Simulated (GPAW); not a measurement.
# Calculated records

## STM contrast on 1T-ZnCl2 monolayer

The cell holds 3 atoms: 2 Cl and 1 Zn. Cell: a = 3.596 Å, b = 3.596 Å, c = 18.736 Å, α = 90.0°, β = 90.0°, γ = 120.0°. Vacuum lies along c.

| Quantity | Value |
| --- | --- |
| method | GPAW, PAW setups; slab in vacuum (and 1 further level or step) |
| program | GPAW 26.7.0 |
| settings of one run | mode pw, cutoff 400 eV, PBE, k mesh (12, 12), fermi-dirac smearing, smearing width 0.05 eV, nbands 160, dipole on, probe 5.8 Å, height 3 Å, vac 8 Å, STM (-1.5, 2) V |
| cost | 3 runs, 7.7 min in all on 1 thread of Intel Xeon Platinum 8488C (Sapphire Rapids), shared host (the runs of this entry) |
| notes | The images are of Tersoff-Hamann type: an s-wave tip, no tip-sample forces, heights closer than in a microscope. The layer’s cell and atoms come from the relaxation; spin-orbit coupling and temperature are left out. |
| work function, both faces (Fermi level placed in the gap by the smearing) | 5.26 eV |
| ionisation energy from the upper face (highest filled level on the mesh) | 7.88 eV |
| electron affinity from the upper face (lowest empty Kohn-Sham level on the mesh) | 3.40 eV |
| dipole along the normal | -1.8e-5 e Å, near the numerical noise |
| corrugation at 2 V | 0.0813 Å |

At 2 V the tip height varies by 0.081 Å over the cell. Negative sample bias images filled states, positive bias empty ones. The levels nearest the Fermi level on the mesh lie 4.48 eV apart, so the slab is gapped there: the smearing puts the Fermi level inside the gap, and from either face the ionisation energy is the work function plus 2.6 eV. Both are Kohn-Sham levels on the mesh, and semilocal gaps are too small, so the affinity tends to come out too large and the ionisation energy too small.

[Hosts, paths, dates, database ids (printed as entryN), source tags and the programs' standing remarks are cut or masked in the printed files.]
